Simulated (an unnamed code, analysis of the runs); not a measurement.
# Scatterers in a linear Ag chain, part 2 of 3

Aim: how strongly do single defects scatter electrons in this chain?

unnamed code; DFT PBE, plane waves, PAW; relaxation of a chain's period (the session's first sound run).

So far, conductance of the junction (G₀): step 5 (transmission between the leads, 13 atoms, spin none, defect …) 0.996.

**6. Landauer integrals, 13 atoms**

This step: Landauer integrals over the computed T(E), interpolated linearly between its energies (analysis of the runs above).

Conductance and thermopower are moments of T(E) over the thermal window; sliding the window along E stands for a gate that leaves T(E) rigid.

This step gave:

- conductance at 300 K, interpolated from T(E): 0.9964 G₀
- thermopower at 300 K: -0.05050 μV/K
- Lorenz number over L0: 0.9994

T(E) held rigid; rough near sharp steps of T(E). The conductance at 300 K by shift of the leads' level:

```
shift of the leads' level (eV)  conductance at 300 K (G₀)
                         -1.20                     0.0173
                         -1.05                      0.710
                         -0.95                      0.942
                         -0.80                      0.983
                         -0.65                      0.990
                         -0.50                      0.993
                         -0.40                      0.994
                         -0.25                      0.995
                         -0.10                      0.996
                          0.00                      0.996
                          0.15                      0.998
                          0.30                      0.999
                          0.45                      0.999
                          0.55                      0.999
                          0.70                      0.998
                          0.85                      0.996
                          0.95                      0.995
                          1.10                      0.992
                          1.25                      0.989
                          1.40                      0.986
                          1.50                      0.982
                          1.65                      0.971
```

T(E) held rigid; rough near sharp steps of T(E). The thermopower at 300 K by shift of the leads' level:

shift of the leads' level (eV), thermopower at 300 K (μV/K) and a bar from the least value:
```
    -1.20       -402 
    -1.10       -123 #####################
    -1.00        -19 #############################
    -0.90         -3 ##############################
    -0.80         -1 ##############################
    -0.70          0 ##############################
    -0.60          0 ##############################
    -0.50          0 ##############################
    -0.40          0 ##############################
    -0.30          0 ##############################
    -0.20          0 ##############################
    -0.10          0 ##############################
     0.00          0 ##############################
     0.10          0 ##############################
     0.20          0 ##############################
     0.25          0 ##############################
     0.35          0 ##############################
     0.45          0 ##############################
     0.55          0 ##############################
     0.65          0 ##############################
     0.75          0 ##############################
     0.85          0 ##############################
     0.95          0 ##############################
     1.05          0 ##############################
     1.15          0 ##############################
     1.25          0 ##############################
     1.35          0 ##############################
     1.45          0 ##############################
     1.55          0 ##############################
     1.65          1 ##############################
```

The two levels move by half the bias each and T(E) is held rigid. Current from the zero-bias T(E) against bias:

```
bias (V)  current from the zero-bias T(E) (μA)
   0.000                                     0
   0.100                                  7.72
   0.200                                  15.4
   0.300                                  23.2
   0.400                                  30.9
   0.500                                  38.6
   0.600                                  46.3
   0.700                                  54.0
   0.800                                  61.8
   0.900                                  69.5
   1.000                                  77.2
   1.100                                  84.9
   1.200                                  92.6
   1.300                                   100
   1.400                                   108
   1.500                                   116
   1.600                                   123
   1.700                                   131
   1.800                                   139
   1.900                                   146
   2.000                                   154
```

By hand, Mott's formula: S = −(π²k²T/3e) d ln T/dE, and π²k²T/3e = 7.33 μV/K × eV at 300 K. The computed T is 0.996 at -0.075 eV and 0.997 at +0.065 eV, so d ln T/dE ≈ 0.00686 per eV and S ≈ -0.0503 μV/K, against -0.0505 from the integrals.

The thermopower is -0.0505 μV/K. The Lorenz ratio is 1.00, where the Wiedemann-Franz law gives 1. Moving the level by up to 0.1 eV either way gives -0.057 to -0.041 μV/K.

**7. Relaxation of the scattering region, 14 atoms, spin collinear, defect OH placed at the side, bridge site**

This step: DFT PBE, plane waves, PAW; relaxation of a junction in a chain, ends held (unnamed code).

System of this step: linear Ag chain, OH placed at the side, bridge site. The cell holds 14 atoms: 12 Ag, 1 O and 1 H. Cell: a = 7.500 Å, b = 7.500 Å, c = 31.837 Å, α = 90.0°, β = 90.0°, γ = 90.0°. Regions: held atoms, 7 atoms (7 Ag); free atoms, 7 atoms (5 Ag, 1 O and 1 H). Vacuum lies along a and b. The structure's axis is c.

7 atoms at the defect are free to relax, while 7 stay where the perfect chain has them, so that the ends still repeat as a lead.

input.yaml reads:

```yaml
crystal:
  lattice:
    - [7.5, 0.0, 0.0]
    - [0.0, 7.5, 0.0]
    - [0.0, 0.0, 31.8372227238]
  atoms:
    - { symbol: Ag, position: [0.5, 0.5, 0.0] }
    - { symbol: Ag, position: [0.5, 0.5, 0.083333333] }
    - { symbol: Ag, position: [0.5, 0.5, 0.166666667] }
    - { symbol: Ag, position: [0.5, 0.5, 0.25] }
    - { symbol: Ag, position: [0.5, 0.5, 0.333333333] }
    - { symbol: Ag, position: [0.5, 0.5, 0.416666667] }
    - { symbol: Ag, position: [0.5, 0.5, 0.5] }
    - { symbol: Ag, position: [0.5, 0.5, 0.583333333] }
    - { symbol: Ag, position: [0.5, 0.5, 0.666666667] }
    - { symbol: Ag, position: [0.5, 0.5, 0.75] }
    - { symbol: Ag, position: [0.5, 0.5, 0.833333333] }
    - { symbol: Ag, position: [0.5, 0.5, 0.916666667] }
    - { symbol: O, position: [0.5, 0.705286949, 0.542356081], spin: 0.3 }
    - { symbol: H, position: [0.5, 0.834620282, 0.558060969] }
magnetization:
  spin_polarized: true
kpoints:
  mp_grid: { grid: [1, 1, 2] }
scf:
  occupations: { method: fermi_dirac, width: 0.05 }
hamiltonian:
  xc: pbe
relax:
  constraints: [{ sites: [0, 1, 2, 3, 9, 10, 11] }]
  f_tol: 0.03
  max_steps: 40
```

Started as:

```console
dft run input.yaml --threads 4 --pin off --max-ram 8192MiB --backend cpu --events-out ev --progress --plain --runs-dir out
```

Run time: 5 min. Hardware: 4 threads of Intel Xeon Platinum 8259CL at 2.50GHz (Skylake/Cascade Lake), shared host; peak memory 3.9 GiB.

Relaxation path:

```
step  energy less that of the first step (eV)  largest force component (eV/Å)
   1                                   0.0000                          4.7915
   2                                  -0.4398                          1.8087
   3                                  -0.5558                          1.1849
   4                                  -0.6819                          0.7445
   5                                  -0.8529                          0.6518
   6                                  -1.0633                          0.7004
   7                                  -1.2748                          0.2376
   8                                  -1.3792                          0.3279
   9                                  -1.4175                          0.1763
  10                                  -1.4455                          0.0699
  11                                  -1.4653                          0.0555
  12                                  -1.4759                          0.0426
  13                                  -1.4814                          0.0263
  14                                  -1.4814                          0.0263
  15                                  -1.4844                          0.0224
  16                                  -1.4863                          0.0220
  17                                  -1.4877                          0.0192
```

Forces are held to the 2 operations that the run works with; a distortion that breaks them can't arise in this run.

The atoms that moved most (Å):

```
atom     dx      dy      dz  length
 Ag9  0.000  -1.545   0.471   1.616
 Ag6  0.000  -1.055  -0.410   1.131
 H14  0.000  -1.011  -0.337   1.066
 O13  0.000  -1.011   0.120   1.018
 Ag8  0.000  -0.183   0.851   0.870
 Ag7  0.000  -0.005  -0.621   0.621
 Ag5  0.000   0.440   0.027   0.440
```

Numbers from this step:

```
energy at zero smearing : -91653.8484 eV
```

The largest force component on a free atom ends at 0.019 eV/Å, under the limit of 0.03. O ends nearest to H at 0.97 Å, Ag at 2.16 Å and Ag at 2.16 Å. 4 atoms of the wire itself, hydrogen apart, moved by over 0.45 Å, up to 1.62 Å.

**8. Transmission, 14 atoms, spin none, defect OH placed at the side, bridge site**

This step: DFT PBE, plane waves, PAW; transmission of a junction in a chain (unnamed code).

The transmission is computed for this geometry in the same way.

input.yaml reads:

```yaml
crystal:
  lattice:
    - [7.5, 0.0, 0.0]
    - [0.0, 7.5, 0.0]
    - [0.0, 0.0, 31.8372227238]
  atoms:
    - { symbol: Ag, position: [0.5, 0.5, 0.0] }
    - { symbol: Ag, position: [0.5, 0.5, 0.083333333] }
    - { symbol: Ag, position: [0.5, 0.5, 0.166666667] }
    - { symbol: Ag, position: [0.5, 0.5, 0.25] }
    - { symbol: Ag, position: [0.5, 0.5586193805, 0.3341907246] }
    - { symbol: Ag, position: [0.5, 0.3593961131, 0.4038021626] }
    - { symbol: Ag, position: [0.5, 0.4993007938, 0.4804865898] }
    - { symbol: Ag, position: [0.5, 0.4756182936, 0.6100580778] }
    - { symbol: Ag, position: [0.5, 0.2939360629, 0.6814641621] }
    - { symbol: Ag, position: [0.5, 0.5, 0.75] }
    - { symbol: Ag, position: [0.5, 0.5, 0.833333333] }
    - { symbol: Ag, position: [0.5, 0.5, 0.916666667] }
    - { symbol: O, position: [0.5, 0.5704640385, 0.546131911] }
    - { symbol: H, position: [0.5, 0.6997606536, 0.5474853535] }
kpoints:
  mp_grid: { grid: [1, 1, 4] }
scf:
  occupations: { method: fermi_dirac, width: 0.05 }
hamiltonian:
  xc: pbe
output:
  transmission:
    e_range: [-2, 2]
    de: 0.035
    kmesh: [1, 1]
    reduced_basis: true
    leads: [[11, 0]]
  dos: { projected: true, e_range: [-4, 3] }
  write_potential: true
  write_density: true
  volumetric_format: npy
```

Elapsed: 45 s, on 4 threads; peak memory 3 GiB.

This step gave:

| Item | Value |
| --- | --- |
| energy at zero smearing | -91653.8444 eV |
| transmission at the energy nearest the Fermi level, one spin | 0.08487 |
| step of the lead's Hamiltonian | 46 meV |
| conductance of the junction | 0.08469 G₀ |

The transmission, one spin by energy, zero at the Fermi level:

energy (eV), transmission, one spin and a bar:
```
   -2.000      0.227 ##################
   -1.965      0.388 ##############################
   -1.895      0.005 
   -1.790      0.000 
   -1.685      0.000 
   -1.615      0.000 
   -1.510      0.000 
   -1.405      0.000 
   -1.300      0.000 
   -1.195      0.000 
   -1.090      0.002 
   -0.985      0.010 #
   -0.915      0.013 #
   -0.810      0.016 #
   -0.705      0.020 ##
   -0.600      0.027 ##
   -0.495      0.037 ###
   -0.390      0.049 ####
   -0.285      0.062 #####
   -0.215      0.070 #####
   -0.110      0.079 ######
   -0.005      0.085 #######
    0.100      0.087 #######
    0.205      0.086 #######
    0.310      0.085 #######
    0.415      0.083 ######
    0.485      0.081 ######
    0.590      0.080 ######
    0.695      0.080 ######
    0.800      0.080 ######
    0.905      0.082 ######
    1.010      0.085 #######
    1.115      0.091 #######
    1.185      0.095 #######
    1.290      0.105 ########
    1.395      0.118 #########
    1.500      0.136 ###########
    1.605      0.162 ############
    1.710      0.198 ###############
    1.815      0.250 ###################
    1.885      0.297 #######################
```

Table of open channels of the lead, one spin by energy, zero at the Fermi level:

```
energy (eV)  open channels of the lead, one spin
      -2.00                                    3
      -1.90                                    1
      -1.79                                    1
      -1.69                                    0
      -1.58                                    0
      -1.48                                    0
      -1.37                                    0
      -1.23                                    0
      -1.12                                    0
      -1.02                                    1
      -0.92                                    1
      -0.81                                    1
      -0.70                                    1
      -0.60                                    1
      -0.49                                    1
      -0.39                                    1
      -0.28                                    1
      -0.18                                    1
      -0.07                                    1
      -0.01                                    1
       0.07                                    1
       0.17                                    1
       0.28                                    1
       0.38                                    1
       0.48                                    1
       0.59                                    1
       0.69                                    1
       0.80                                    1
       0.91                                    1
       1.01                                    1
       1.11                                    1
       1.22                                    1
       1.36                                    1
       1.47                                    1
       1.57                                    1
       1.68                                    1
       1.78                                    1
       1.89                                    1
       1.99                                    1
```

Projected DOS an atom over height of the atomic layer and energy from the Fermi level. Layers: Ag Ag Ag Ag Ag Ag Ag O Ag Ag Ag Ag Ag (hydrogen named only where alone); broadened by a Gaussian of 0.15 eV, since few k-points sample the long cell.

Ten even steps from '0' (0.0 states/eV) to '9' (10.7 states/eV), each cell a mean:
```
0000000000000
0000000000000
0000000000000
0000000000000
0000000000000
0000000000000
0000000000000
0000000000000
0000000000000
1110000000001
0000112121100
0000001010000
0000000000000
2221001010122
2233223032242
6547346063373
9989459095488
5564764045737
2222652015522
2232441024323
2221231013312
0000220002200
```
Columns: height of the atomic layer (Å) from 0 to 29.2 (not evenly spaced); rows upwards: energy from the Fermi level (eV) from -3.98 to 1.47.

The conductance is 0.0847 G₀, with 1 channel a spin open in the lead. The lead's Hamiltonian steps by 46.0 meV, which the program calls too much for a lead.

**9. Landauer integrals, 14 atoms**

This step: Landauer integrals over the computed T(E), interpolated linearly between its energies (analysis of the runs above).

Numbers from this step:

```
conductance at 300 K, interpolated from T(E) : 0.08465 G₀
thermopower at 300 K                         : -2.878 μV/K
Lorenz number over L0                        : 0.9863
```

T(E) held rigid; rough near sharp steps of T(E). Conductance at 300 K against shift of the leads' level:

```
shift of the leads' level (eV)  conductance at 300 K (G₀)
                         -1.15                     6.1e-4
                         -1.05                    0.00608
                         -0.95                     0.0115
                         -0.85                     0.0148
                         -0.75                     0.0184
                         -0.65                     0.0237
                         -0.55                     0.0315
                         -0.45                     0.0418
                         -0.40                     0.0477
                         -0.30                     0.0600
                         -0.20                     0.0712
                         -0.10                     0.0797
                          0.00                     0.0847
                          0.10                     0.0865
                          0.20                     0.0862
                          0.30                     0.0848
                          0.40                     0.0829
                          0.50                     0.0813
                          0.60                     0.0801
                          0.70                     0.0797
                          0.80                     0.0803
                          0.90                     0.0821
                          0.95                     0.0834
                          1.05                     0.0873
                          1.15                     0.0931
                          1.25                      0.101
                          1.35                      0.112
                          1.45                      0.127
                          1.55                      0.148
                          1.65                      0.177
```

T(E) held rigid; rough near sharp steps of T(E). The thermopower at 300 K by shift of the leads' level:

```
shift of the leads' level (eV)  thermopower at 300 K (μV/K)
                         -1.15                         -281
                         -1.05                        -82.0
                         -1.00                        -42.3
                         -0.90                        -18.0
                         -0.85                        -16.0
                         -0.75                        -17.4
                         -0.70                        -18.8
                         -0.60                        -20.9
                         -0.55                        -21.1
                         -0.45                        -19.9
                         -0.40                        -18.5
                         -0.30                        -14.7
                         -0.25                        -12.5
                         -0.15                        -8.15
                         -0.10                        -6.18
                          0.00                        -2.88
                          0.05                        -1.60
                          0.15                        0.241
                          0.20                        0.835
                          0.30                         1.49
                          0.35                         1.60
                          0.45                         1.50
                          0.50                         1.31
                          0.60                        0.725
                          0.65                        0.349
                          0.75                       -0.538
                          0.80                        -1.04
                          0.90                        -2.14
                          0.95                        -2.74
                          1.05                        -4.01
                          1.10                        -4.68
                          1.20                        -6.11
                          1.25                        -6.86
                          1.35                        -8.46
                          1.40                        -9.30
                          1.50                        -11.1
                          1.55                        -12.0
                          1.65                        -14.1
```

The two levels move by half the bias each and T(E) is held rigid. The current from the zero-bias T(E) by bias:

```
bias (V)  current from the zero-bias T(E) (μA)
   0.000                                     0
   0.100                                 0.655
   0.200                                  1.30
   0.300                                  1.94
   0.400                                  2.56
   0.500                                  3.16
   0.600                                  3.73
   0.700                                  4.28
   0.800                                  4.80
   0.900                                  5.29
   1.000                                  5.76
   1.100                                  6.21
   1.200                                  6.63
   1.300                                  7.04
   1.400                                  7.43
   1.500                                  7.82
   1.600                                  8.20
   1.700                                  8.57
   1.800                                  8.94
   1.900                                  9.31
   2.000                                  9.68
```

The thermopower is -2.88 μV/K. The Lorenz ratio is 0.99, where the Wiedemann-Franz law gives 1. Moving the level by up to 0.1 eV either way gives -6.2 to -0.56 μV/K.

(Continued in part 3 of 3.)

[Logs are printed without paths, hosts, clocks, repeated set-up lines and the standing remarks that a program may print on its own settings, such as how far it seeks lower states.]

[Hosts, paths, dates, database ids (printed as entryN), source tags and the programs' standing remarks are cut or masked in the printed files.]
